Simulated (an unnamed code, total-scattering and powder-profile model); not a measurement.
# A powder scan of Zn2CdBi2

Simulated profile: kinematic lines, pseudo-Voigt shape with a Gaussian part from the instrument and a Lorentzian part 0.9λ/(D cos θ) + 4ε tan θ from the sample; no absorption or asymmetry.

Set-up: X-rays of λ = 0.8266 Å; 2° to 35° in steps of 0.005°; instrument width H² = U tan²θ + V tan θ + W with U = 0.00109, V = -0.000105, W = 0.000288 deg²; strongest peak 10000 counts, Poisson noise, background 2 % of it at low angle. The phase is pure Zn2CdBi2. The structure is made up (other elements in a known structure type) and was relaxed with DFT (r2SCAN) in that symmetry; it need not be stable. Peaks picked from the smoothed scan:

```csv
2θ (°),height,FWHM (°)
6.140,1.3,0.017
12.298,12.2,0.019
12.410,16.6,0.018
13.857,100.0,0.019
17.506,63.6,0.018
21.581,67.1,0.019
22.331,64.5,0.019
24.740,4.9,0.019
24.912,11.8,0.020
24.970,2.8,0.019
25.736,18.4,0.020
27.922,15.9,0.019
31.064,2.7,0.020
31.251,21.9,0.019
33.059,12.0,0.020
33.235,2.0,0.021
33.569,7.8,0.020
33.830,15.5,0.020
```

Picked widths are read at half the prominence, so those of peaks with close neighbours or at the end of the range are artefacts.

**Task.** Index the well-separated peaks and refine the cell.

On hexagonal axes (1/d² = 4(h² + hk + k²)/(3a²) + l²/c²) the peaks free of neighbours at other d are 12.298° = 002, 12.410° = 100, 13.857° = 011, 17.506° = 012, 21.581° = 110, 22.331° = 103, 24.740° = 004, 24.912° = 112, 24.970° = 200, 25.736° = 201, 27.922° = 202, 31.064° = 005, 31.251° = 023, 33.059° = 114, 33.235° = 210, 33.569° = 105, 33.830° = 121. Least squares on the picked positions gives a = 4.4152 Å, c = 7.7172 Å, r.m.s. 0.0002° in 2θ. The other picked peaks are weak, overlap or lie at the end of the range, and are left out of the fit.

The simulation used a = 4.4153 Å, c = 7.7171 Å in P-3m1, with an ideal sample; 22 lines above 0.2 % of the strongest lie in the range and 18 maxima were picked. The fitted edges miss the true ones by up to 0.0000 Å.

In the true structure no condition holds for general hkl: the lattice is primitive. The space group sets no further condition on zones or rows. Absences alone leave P3, P-3, P312, P321, P3m1, P31m, P-31m, P-3m1, P6, P-6, P6/m, P622, P6mm, P-6m2, P-62m and P6/mmm; intensities must choose among them.

Run time: 39 s on 4 threads of Arm Neoverse V2, shared host (unnamed code, cell relaxation, r2SCAN, Zn2CdBi2, 5 atoms, k-mesh 7×7×4, cutoff 500 eV).

[Logs are printed without paths, hosts, clocks, repeated set-up lines and the standing remarks that a program may print on its own settings, such as how far it seeks lower states.]

[A formula made up here can match a known compound.]
